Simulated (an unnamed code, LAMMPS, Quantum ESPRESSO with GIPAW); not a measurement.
# 17O and 43Ca NMR of a model of germanate glass

Aim: build a small model, relax it by DFT, and compute the NMR parameters of every atom, sorted by its surroundings. The system is a germanate glass of 30 atoms, Ge5Ca3K6O16.

Report form: the programs' logs are mostly left out.

## 1. Making the glass

A disordered network takes many picoseconds of dynamics to form, which is cheap only with a classical potential.

5 GeO2, 3 K2O and 3 CaO are placed at random in a cube, melted at 3000 K and cooled at 20 K/ps under a pair potential with partial charges, then annealed from 600 K and put through a short minimisation. The parameters are a working set for making starting structures, not a validated force field for this composition.

glass.data reads:

```
glass

30 atoms
4 atom types

0 7.8188 xlo xhi
0 7.8188 ylo yhi
0 7.8188 zlo zhi

Masses

1 72.630 # Ge
2 40.078 # Ca
3 39.098 # K
4 15.999 # O

Atoms # charge

1 1 2.4000 1.2345 3.0410 4.0754
2 1 2.4000 5.5421 2.2926 6.9029
3 1 2.4000 2.0200 6.1953 6.1586
4 1 2.4000 7.4242 6.5958 6.4160
5 1 2.4000 1.1539 2.2080 6.7008
6 2 1.2000 7.7969 4.8651 5.0087
7 2 1.2000 2.5382 3.3431 0.5073
8 2 1.2000 2.0320 3.2918 2.4349
9 3 0.6000 4.0746 0.1282 0.9129
10 3 0.6000 0.4201 0.7447 1.1714
11 3 0.6000 3.7768 5.7417 4.0115
12 3 0.6000 4.5251 2.2139 0.8458
13 3 0.6000 1.0516 5.0851 0.0343
14 3 0.6000 1.8765 6.9786 0.6346
15 4 -1.2000 6.4391 3.8925 2.6310
16 4 -1.2000 5.4463 0.7984 4.9941
17 4 -1.2000 4.4203 4.4419 0.4212
18 4 -1.2000 2.1136 1.4724 0.2397
19 4 -1.2000 5.7196 0.5042 7.3965
20 4 -1.2000 5.9635 5.9415 4.6777
21 4 -1.2000 0.7901 3.9508 6.3449
22 4 -1.2000 0.9302 1.3093 3.2950
23 4 -1.2000 7.6228 1.2061 5.4334
24 4 -1.2000 7.6512 7.3159 3.2890
[... 3 lines left out ...]
28 4 -1.2000 0.6975 2.9882 0.9694
29 4 -1.2000 1.8811 5.7872 4.4059
30 4 -1.2000 7.0457 7.1215 0.6848
```

in.glass reads:

```
units metal
atom_style charge
boundary p p p
read_data glass.data
pair_style hybrid/overlay coul/dsf 0.25 8.0 pedone 5.5
pair_coeff * * coul/dsf
pair_coeff 1 1 pedone 0 1 1 20 # Ge-Ge
pair_coeff 1 2 pedone 0 1 1 20 # Ge-Ca
pair_coeff 1 3 pedone 0 1 1 20 # Ge-K
pair_coeff 1 4 pedone 0.158118 2.29423 2.261313 5 # Ge-O
pair_coeff 2 2 pedone 0 1 1 20 # Ca-Ca
pair_coeff 2 3 pedone 0 1 1 20 # Ca-K
pair_coeff 2 4 pedone 0.030211 2.241334 2.923245 5 # Ca-O
pair_coeff 3 3 pedone 0 1 1 20 # K-K
pair_coeff 3 4 pedone 0.011612 2.062605 3.305308 5 # K-O
pair_coeff 4 4 pedone 0.042395 1.379316 3.618701 22 # O-O
neigh_modify every 1 delay 0 check yes one 4000
minimize 1e-6 1e-6 300 3000
reset_timestep 0
timestep 0.001
velocity all create 3000 6404 mom yes rot yes
thermo_style custom step temp pe press vol density
thermo 5000
fix 1 all nvt temp 3000 3000 0.1
run 20000
unfix 1
timestep 0.002
thermo 5625
dump 1 all custom 13500 quench.dump id type xs ys zs
dump_modify 1 sort id
fix 2 all nvt temp 3000 300 0.1
run 67500
unfix 2
undump 1
thermo 2500
fix 3 all npt temp 600 300 0.1 iso 1.0 1.0 1.0
run 15000
unfix 3
fix 4 all box/relax iso 0.0
minimize 1e-10 1e-8 2000 20000
write_dump all custom final.dump id type xs ys zs modify sort id
```

On the command line:

```console
lmp -in in.glass -log none -nocite
```

## 2. DFT relaxation

Shieldings move by ppm for hundredths of an ångström, so the atoms must first be relaxed by DFT. Cell and atoms are free.

This step: DFT, PBE, plane waves, PAW, scalar-relativistic, relaxation; PAW set soft_1 (unnamed code).

input.yaml reads:

```yaml
crystal:
  lattice:
    - [7.7629038534, 0.0, 0.0]
    - [0.0, 7.7629038534, 0.0]
    - [0.0, 0.0, 7.7629038534]
  atoms:
    - { symbol: Ge, position: [0.72701, 0.871655, 0.554118] }
    - { symbol: Ge, position: [0.035244, 0.099613, 0.741796] }
    - { symbol: Ge, position: [0.152624, 0.602778, 0.303924] }
    - { symbol: Ge, position: [0.351154, 0.358673, 0.624881] }
    - { symbol: Ge, position: [0.414244, 0.416267, 0.991777] }
    - { symbol: Ca, position: [0.256352, 0.760311, 0.652921] }
    - { symbol: Ca, position: [0.670152, 0.572254, 0.301713] }
    - { symbol: Ca, position: [0.742097, 0.4106, 0.726554] }
[... 18 atom lines left out ...]
    - { symbol: O, position: [0.379329, 0.234463, 0.112737] }
    - { symbol: O, position: [0.95064, 0.248556, 0.875406] }
    - { symbol: O, position: [0.302365, 0.562711, 0.144416] }
    - { symbol: O, position: [0.163581, 0.815085, 0.358551] }
  symmetry: { detect: false }
kpoints:
  mp_grid: { grid: [2, 2, 2] }
scf:
  occupations: { method: fermi_dirac, width: 0.05 }
hamiltonian:
  xc: pbe
  pseudopotentials: { kind: paw, paw: { folder: soft_1 } }
output:
  forces: true
  stress: true
relax:
  f_tol: 0.04
  max_steps: 100
  escape_saddle: false
  cell: { stress_tol: 0.4, fix: [] }
```

On the command line:

```console
dft run input.yaml --threads 4 --pin off --max-ram 14336MiB --backend cpu --events-out ev --progress --plain --runs-dir out
```

It took 2.7 min on 4 threads of Arm Neoverse V2, shared host; peak memory 1.9 GiB.

Step by step:

| step | energy less that of the first step (eV) | largest force component (eV/Å) | pressure (GPa) | volume (Å³) |
| --- | --- | --- | --- | --- |
| 1 | 0.0000 | 2.8274 | 8.01 | 467.81 |
| 2 | -2.5127 | 1.2196 | 4.56 | 472.21 |
| 3 | -3.4625 | 0.6257 | 0.66 | 489.08 |
| 4 | -3.7523 | 0.3907 | -0.36 | 492.27 |
| 5 | -3.8867 | 0.2489 | -0.30 | 492.23 |
| 6 | -3.9755 | 0.1090 | -0.02 | 489.83 |
| 7 | -3.9841 | 0.1270 | -0.02 | 490.66 |
| 8 | -3.9955 | 0.0779 | 0.04 | 489.95 |
| 9 | -4.0213 | 0.1487 | 0.02 | 487.43 |
| 10 | -4.0273 | 0.1842 | -0.07 | 486.76 |
| 11 | -4.0502 | 0.2204 | 0.00 | 489.45 |
| 12 | -4.0680 | 0.0901 | 0.02 | 488.78 |
| 13 | -4.0700 | 0.0165 | 0.01 | 489.11 |
| 14* | -4.2302 | 0.0280 | 0.42 | 489.11 |
| 15 | -4.2448 | 0.0424 | 0.11 | 492.01 |
| 16 | -4.2455 | 0.0232 | 0.00 | 493.09 |
| 17 | -4.2453 | 0.0339 | -0.04 | 493.57 |
| 18* | -4.2551 | 0.0338 | -0.03 | 493.57 |

Relaxation steps marked * repeat the geometry before them on a plane-wave basis chosen anew for their cell, so energy and pressure can jump there.

| cell as run | before | after | change |
| --- | --- | --- | --- |
| a (Å) | 7.763 | 7.747 | -0.2 % |
| b (Å) | 7.763 | 7.776 | +0.2 % |
| c (Å) | 7.763 | 8.307 | +7.0 % |
| α (°) | 90.00 | 84.18 | -6.5 % |
| β (°) | 90.00 | 87.39 | -2.9 % |
| γ (°) | 90.00 | 96.77 | +7.5 % |
| volume (Å³/atom) | 15.59 | 16.45 | +5.5 % |

The atoms that moved most (Å, as changes of fractional coordinates times the final cell):

| atom | dx | dy | dz | length |
| --- | --- | --- | --- | --- |
| K13 | -0.610 | -0.207 | -0.964 | 1.159 |
| Ca8 | 0.299 | -0.302 | -0.709 | 0.827 |
| K9 | -0.726 | 0.175 | 0.228 | 0.781 |
| K14 | 0.120 | -0.420 | 0.458 | 0.633 |
| O15 | -0.007 | -0.303 | 0.456 | 0.548 |
| K10 | -0.230 | -0.081 | -0.446 | 0.508 |
| K11 | 0.281 | 0.373 | 0.134 | 0.486 |
| O19 | 0.265 | 0.342 | 0.188 | 0.472 |

Final coordinates:

```xyz
30
Lattice="7.7309 -0.4637 0.1945 -0.4637 7.7511 0.4139 0.1945 0.4139 8.2947" Properties=species:S:1:pos:R:3 pbc="T T T"
Ge    5.3621    6.6444    4.8744
Ge    0.3340    0.9737    6.1865
Ge    1.0586    4.6536    3.0147
Ge    2.8521    3.0414    5.6965
Ge    3.2632    3.5074    8.5872
Ca    1.6543    6.1313    5.6439
Ca    5.0915    4.4129    2.9159
Ca    5.9870    2.8377    5.6317
K     1.9286    6.9806    0.7029
K     5.3143    1.0966    0.8322
K     3.4398    0.7284    3.3658
K     0.3591    1.1438    2.4615
K     5.2153    6.2365    7.8169
K     7.7171    4.0651    8.5020
O     7.2015    3.4379    2.8887
O     3.8079    6.8470    5.6912
O     1.5352    4.0329    4.6791
O     4.0891    3.0338    4.3824
O     4.0939    2.5197    7.0010
O     4.6758    3.7059    0.8192
O     6.1067    5.1194    5.3619
O     0.1830    7.1330    7.2778
O     2.3346    4.2635    7.1187
O     1.9093    1.4435    5.4612
O     5.2006    6.7707    3.1017
O     6.8543    0.3663    4.9840
O     2.5479    1.6306    1.1024
O     7.2738    1.7445    7.3254
O     2.1085    4.4208    1.5560
O     1.1570    6.3975    3.3600
```

## 3. Field gradients

Nuclei with spin above ½ feel the field gradient, which sets the width and offset of their lines. It is a ground-state property, so one SCF run gives it.

This step: DFT, PBE, plane waves, PAW, scalar-relativistic, field gradients; PAW set soft_1, on the relaxed atoms.

input.yaml reads:

```yaml
crystal:
  lattice:
    - [7.73087225, -0.46371866, 0.19454215]
    - [-0.46371866, 7.75113581, 0.41393785]
    - [0.19454215, 0.41393785, 8.29466759]
  atoms:
    - { symbol: Ge, position: [0.73269015, 0.87290574, 0.52690391] }
    - { symbol: Ge, position: [0.02983678, 0.08785022, 0.74075813] }
[... 22 atom lines left out ...]
    - { symbol: O, position: [0.71882708, 0.89984349, 0.31217194] }
    - { symbol: O, position: [0.87623484, 0.06887607, 0.57688025] }
    - { symbol: O, position: [0.3401881, 0.22464427, 0.11371187] }
    - { symbol: O, position: [0.93363246, 0.23555221, 0.84949802] }
    - { symbol: O, position: [0.30373998, 0.58042047, 0.15150122] }
    - { symbol: O, position: [0.18964235, 0.81748674, 0.35983131] }
  symmetry: { detect: false }
kpoints:
  mp_grid: { grid: [2, 2, 2] }
scf:
  occupations: { method: fixed }
hamiltonian:
  xc: pbe
  pseudopotentials: { kind: paw, frozen_core: stored, paw: { folder: soft_1 } }
output:
  forces: true
  stress: true
  efg:
    quadrupole_moments_barn: { Ge: -0.196, Ca: -0.0408, K: 0.0603, O: -0.02558 }
  write_density: true
  write_potential: true
  elf: true
  volumetric_format: npy
```

Run time: 18 s. Hardware: 4 threads; peak memory 1.9 GiB.

The largest coupling is 53.3 MHz, on Ge5 (Ge[5]).

Valence density in the ab plane at fractional z = 0.306, with atoms of Ge and Ca and K and O within 0.2 Å of it. It is the smooth field of the valence electrons, not physical close to the nuclei.

Ten steps, logarithmic in the rise over the least value, from '0' (0 e/Å³) to '9' (22 e/Å³), each cell a mean:
```
0000100000000135542000
0012221000000257752100
0023442100000257752000
0124653100000135531000
0124542100000112210000
0123321000000011110000
0123321000000134320000
1147742100001356531001
2269952100001567641122
4358742100001466631245
5334321000001345422467
5321110000000122112467
4210000000000000001355
1000000000000000000122
0000000000000000000001
1110000000000000000000
3331000000100000000001
5553100012221000000013
6654100124431000000024
6653100134431000000024
5542000123321000100013
2210000012110012221001
```
Columns run along a (7.7 Å), rows up along b (7.8 Å). Atoms in or near the plane, at fractional coordinates: Ge at (0.16, 0.59), Ca at (0.69, 0.59), K at (0.05, 0.13), O at (0.95, 0.48), O at (0.72, 0.90).

ELF in the ab plane at fractional z = 0.306, with atoms of Ge and Ca and K and O within 0.2 Å of it. It is the smooth field of the valence electrons, not physical close to the nuclei.

Ten even steps from '0' (0.00) to '9' (0.87), each cell a mean:
```
1001442001101699998300
0147886300003897698510
0489998620015897698510
1689998620014799997300
1578887410002466653100
1357764200000011100000
1234432100000367740000
3322122210003899981033
6421123221005998981377
8621123320004999962798
8742333210001699724985
8742222100000145206975
9631110000000000016899
6310000000000000014788
1000000000000000002443
2332000000000000000000
8996100001221000000015
9999400036874000000159
8799400269996100000179
9899300389996001110179
9996100379983024541049
8741000147730168884115
```
Columns run along a (7.7 Å), rows up along b (7.8 Å). Atoms in or near the plane, at fractional coordinates: Ge at (0.16, 0.59), Ca at (0.69, 0.59), K at (0.05, 0.13), O at (0.95, 0.48), O at (0.72, 0.90).

## 4. The SCF step for GIPAW

The magnetic response is built on the occupied wave functions of its own program, converged tightly since errors pass straight into the currents. One k-point at (¼, ¼, ¼) stands for the zone, which converges faster than Γ at the same cost.

A patched development version of Quantum ESPRESSO. The PAW files were made with ld1.x from the pslibrary 1.0.0 recipes, with GIPAW reconstruction switched on.

scf.in reads:

```
&control
  calculation = 'scf'
  prefix = 'x'
  outdir = './tmp/'
  pseudo_dir = './'
/
&system
  ibrav = 0
  nat = 30
  ntyp = 4
  ecutwfc = 50
  ecutrho = 330
  nbnd = 125
  nosym = .true.
/
&electrons
  conv_thr = 1.0d-09
  mixing_beta = 0.7
  electron_maxstep = 100
/
ATOMIC_SPECIES
  Ge 72.630 Ge.pbe-dn-kjpaw_psl.1.0.0-gipaw.UPF
  Ca 40.078 Ca.pbe-spn-kjpaw_psl.1.0.0-gipaw.UPF
  K 39.098 K.pbe-spn-kjpaw_psl.1.0.0-gipaw.UPF
  O 15.999 O.pbe-n-kjpaw_psl.1.0.0-gipaw.UPF
CELL_PARAMETERS angstrom
  7.73087225 -0.46371866 0.19454215
  -0.46371866 7.75113581 0.41393785
  0.19454215 0.41393785 8.29466759
ATOMIC_POSITIONS crystal
  Ge 0.73269015 0.87290574 0.52690391
  Ge 0.02983678 0.08785022 0.74075813
  Ge 0.16416886 0.59256877 0.33003250
  Ge 0.37511091 0.37962563 0.65902116
  Ge 0.42227538 0.42413154 1.00420082
  Ca 0.24426344 0.77165706 0.63618532
  Ca 0.68652727 0.59407020 0.30579686
  Ca 0.78097965 0.37855494 0.64174858
[... 18 atom lines left out ...]
  O 0.34018810 0.22464427 0.11371187
  O 0.93363246 0.23555221 0.84949802
  O 0.30373998 0.58042047 0.15150122
  O 0.18964235 0.81748674 0.35983131
K_POINTS crystal
  1
  0.25 0.25 0.25 1
```

On the command line:

```console
mpirun -np 4 pw.x -in scf.in > scf.out
```

## 5. GIPAW: job nmr

A weak, long-wave magnetic field induces currents, and the field that they make at each nucleus is its shielding.

nmr.in reads:

```
&inputgipaw
  job = 'nmr'
  prefix = 'x'
  tmp_dir = './tmp/'
  restart_mode = 'from_scratch'
  verbosity = 'low'
  q_gipaw = 0.01
  spline_ps = .true.
  conv_threshold = 1.0d-12
  use_nmr_macroscopic_shape = .false.
  pawproj(1) = .true.
  pawproj(2) = .true.
  pawproj(3) = .true.
  pawproj(4) = .true.
/
```

On the command line:

```console
mpirun -np 4 gipaw.x -in nmr.in > nmr.out
```

This build of gipaw.x prints that it isn't audited and that its numbers are no references by themselves.

The f-sum rule, a check on cutoff and mesh, is missed by at most 0.19 electrons on its diagonal, or 0.006 an atom. Its off-diagonal terms don't vanish on a single k-point.

## 6. NMR parameters atom by atom

To read the numbers as a spectroscopist would, each atom is sorted by its first and second neighbours.

The shieldings hold no macroscopic shape term. Neighbours count within bond cut-offs, each next neighbour once, also across a shared edge; Qn counts bridges to any network cation, and angles are those at anions between two network cations; modifiers count anions within a fixed reach (Li 2.6, Na and Ca 3.0, Sr 3.2, Ba 3.4, K 3.45 Å to O), and bonds to H stay out of an anion's mean; (×n) marks like atoms. Qn is a tetrahedron with n bridging anions; a number in brackets is a coordination number. C_Q is for 17O, 43Ca, 39K and 73Ge.

| atom | surroundings | further | mean bond (Å) | bridge angle (°) | σ_iso (ppm) | span (ppm) | C_Q (MHz) | η_Q |
| --- | --- | --- | --- | --- | --- | --- | --- | --- |
| Ge1 | Ge[4] | next 1 Ge | 1.797 | 129 | 1264 | 206 | -38.7 | 0.05 |
| Ge2 | Ge[4] | next 2 Ge | 1.788 | 129 | 1279 | 323 | 41.9 | 0.72 |
| Ge3 | Ge[4] | next 2 Ge | 1.804 | 146 | 1322 | 214 | 31.2 | 0.67 |
| Ge4 | Ge[5] | next 3 Ge (a shared edge) | 1.886 | 118 | 1432 | 258 | -29.1 | 0.42 |
| Ge5 | Ge[5] | next 2 Ge (a shared edge) | 1.912 | 115 | 1409 | 564 | -53.3 | 0.73 |
| Ca6 | Ca[5] | - | 2.365 | - | 1031 | 130 | -1.96 | 0.87 |
| Ca7 | Ca[5] | - | 2.387 | - | 1010 | 112 | -2.25 | 0.59 |
| Ca8 | Ca[5] | - | 2.406 | - | 1047 | 146 | 4.77 | 0.68 |
| K9 | K[4] | - | 2.669 | - | 1137.4 | 90.7 | 6.87 | 0.65 |
| K10 | K[5] | - | 2.721 | - | 1138.7 | 92.5 | 6.02 | 0.18 |
| K11 | K[6] | - | 2.703 | - | 1102.1 | 77.0 | 5.98 | 0.37 |
| K12 | K[6] | - | 2.892 | - | 1156.1 | 93.0 | 6.17 | 0.86 |
| K13 | K[5] | - | 2.801 | - | 1123.2 | 130.0 | 5.05 | 0.81 |
| K14 | K[6] | - | 2.752 | - | 1134.6 | 45.9 | -2.43 | 0.98 |
| O15 | non-bridging Ge-O | near 1 Ca, 2 K | 1.786 | - | 76.3 | - | -6.35 | 0.15 |
| O16 | non-bridging Ge-O | near 1 Ca, 2 K | 1.767 | - | 43.0 | - | -6.45 | 0.18 |
| O17 | bridging Ge-O-Ge | near 1 Ca | 1.888 | 146 | 46.5 | - | -7.24 | 0.33 |
| O18 | non-bridging Ge-O | near 2 Ca, 1 K | 1.805 | - | 6.4 | - | -6.22 | 0.23 |
| O19 | bridging Ge-O-Ge | near 1 Ca, 1 K | 1.960 | 98 | -32.9 | - | 4.28 | 0.96 |
| O20 | non-bridging Ge-O | near 1 Ca, 3 K | 1.799 | - | 30.1 | - | -6.46 | 0.23 |
| O21 | non-bridging Ge-O | near 2 Ca, 1 K | 1.766 | - | 88.5 | - | -6.48 | 0.26 |
| O22 | non-bridging Ge-O | near 1 Ca, 3 K | 1.758 | - | 84.0 | - | -6.53 | 0.22 |
| O23 | bridging Ge-O-Ge | near 1 Ca, 1 K | 1.920 | 101 | 4.1 | - | -5.55 | 0.90 |
| O24 | bridging Ge-O-Ge | near 2 K | 1.833 | 128 | 116.3 | - | -6.92 | 0.84 |
| O25 | non-bridging Ge-O | near 1 Ca, 3 K | 1.784 | - | 92.4 | - | -6.34 | 0.18 |
| O26 | bridging Ge-O-Ge | near 1 Ca, 2 K | 1.863 | 129 | 128.5 | - | -6.57 | 0.69 |
| O27 | non-bridging Ge-O | near 4 K | 1.751 | - | 54.4 | - | -6.80 | 0.34 |
| O28 | non-bridging Ge-O | near 1 Ca, 2 K | 1.744 | - | 83.9 | - | -6.34 | 0.19 |
| O29 | bridging Ge-O-Ge | near 2 K | 1.941 | 147 | 84.6 | - | -7.81 | 0.13 |
| O30 | non-bridging Ge-O | near 1 Ca, 3 K | 1.780 | - | 63.0 | - | -6.34 | 0.14 |

Gathered by surroundings (P_Q = |C_Q| (1 + η²/3)^½):

| nucleus | surroundings | atoms | scale | mean (ppm) | range (ppm) | mean P_Q (MHz) |
| --- | --- | --- | --- | --- | --- | --- |
| 17O | bridging Ge-O-Ge | 6 | σ_iso | 57.9 | -32.9 to 128.5 | 6.85 |
| 17O | non-bridging Ge-O | 10 | σ_iso | 62.2 | 6.4 to 92.4 | 6.48 |
| 43Ca | Ca[5] | 3 | σ_iso | 1029 | 1010 to 1047 | 3.23 |
| 39K | K[6] | 3 | σ_iso | 1130.9 | 1102.1 to 1156.1 | 5.27 |
| 39K | K[5] | 2 | σ_iso | 1130.9 | 1123.2 to 1138.7 | 5.82 |
| 39K | K[4] | 1 | σ_iso | 1137.4 | - | 7.35 |
| 73Ge | Ge[4] | 3 | σ_iso | 1288 | 1264 to 1322 | 39.16 |
| 73Ge | Ge[5] | 2 | σ_iso | 1421 | 1409 to 1432 | 43.88 |

## 7. What came out

| Item | Value |
| --- | --- |
| non-bridging anions per network cation | 2.00 |
| 17O, bridging Ge-O-Ge | 6 atoms, mean σ_iso 57.9 ppm, mean P_Q 6.85 MHz |
| 17O, non-bridging Ge-O | 10 atoms, mean σ_iso 62.2 ppm, mean P_Q 6.48 MHz |
| 43Ca, Ca with 5 neighbours | 3 atoms, mean σ_iso 1029 ppm, mean P_Q 3.23 MHz |
| 39K, K with 6 neighbours | 3 atoms, mean σ_iso 1130.9 ppm, mean P_Q 5.27 MHz |
| 39K, K with 5 neighbours | 2 atoms, mean σ_iso 1130.9 ppm, mean P_Q 5.82 MHz |
| 39K, K with 4 neighbours | 1 atom, mean σ_iso 1137.4 ppm, mean P_Q 7.35 MHz |
| 73Ge, Ge with 4 neighbours | 3 atoms, mean σ_iso 1288 ppm, mean P_Q 39.16 MHz |
| 73Ge, Ge with 5 neighbours | 2 atoms, mean σ_iso 1421 ppm, mean P_Q 43.88 MHz |

What this shows: The 30 atoms fall into 8 classes of surroundings; 17O covers σ_iso -32.9 to 128.5 ppm over bridging Ge-O-Ge and non-bridging Ge-O. Non-bridging oxygens have smaller couplings than bridging ones (mean P_Q 6.5 against 6.8 MHz). The 39K classes overlap, and bond length explains only part of their spread (correlation with the shift (read from the shieldings) -0.52 over 6 atoms). Higher coordination shields Ge: the mean shift (read from the shieldings) drops by 132 ppm for each further neighbour. The cell grew by 5.5 % in volume. Not shown: 1 further run without a result: gipaw.x (files without GIPAW data) reached its time limit. The shares of structural units belong to this one small cell, cooled at 20 K/ps, and are not those of a real glass; strain and the lack of motion tend to raise C_Q of tetrahedral and modifier sites. In tests on four oxide crystals this set-up gave field gradients 4 to 9 % above those of a second PAW code at oxygen, and 6 % below at Al in corundum. Semilocal functionals place the empty d states of Ca too low, which deshields neighbouring O and F too much. The response used a single k-point, (¼, ¼, ¼). In tests on three oxide cells of about 25 atoms that left errors of 1 to 3.5 ppm on Si and Al, under 1 ppm on B, Li and H and 5 to 12 ppm on O (r.m.s., against a shifted 2×2×2 mesh); other nuclei were not tested. Spans missed by up to 10 ppm on Si and Al and by tens of ppm on O, so none are given for anions.

[Logs are printed without paths, hosts, clocks, repeated set-up lines and the standing remarks that a program may print on its own settings, such as how far it seeks lower states.]

[Hosts, paths, dates, database ids (printed as entryN), source tags and the programs' standing remarks are cut or masked in the printed files.]

[Where a shifted k mesh is named, it is that of the shielding runs; field gradients and relaxations by the unnamed code can have run on the unshifted mesh.]

[This study's Quantum ESPRESSO runs used a patched development version (8.0dev).]
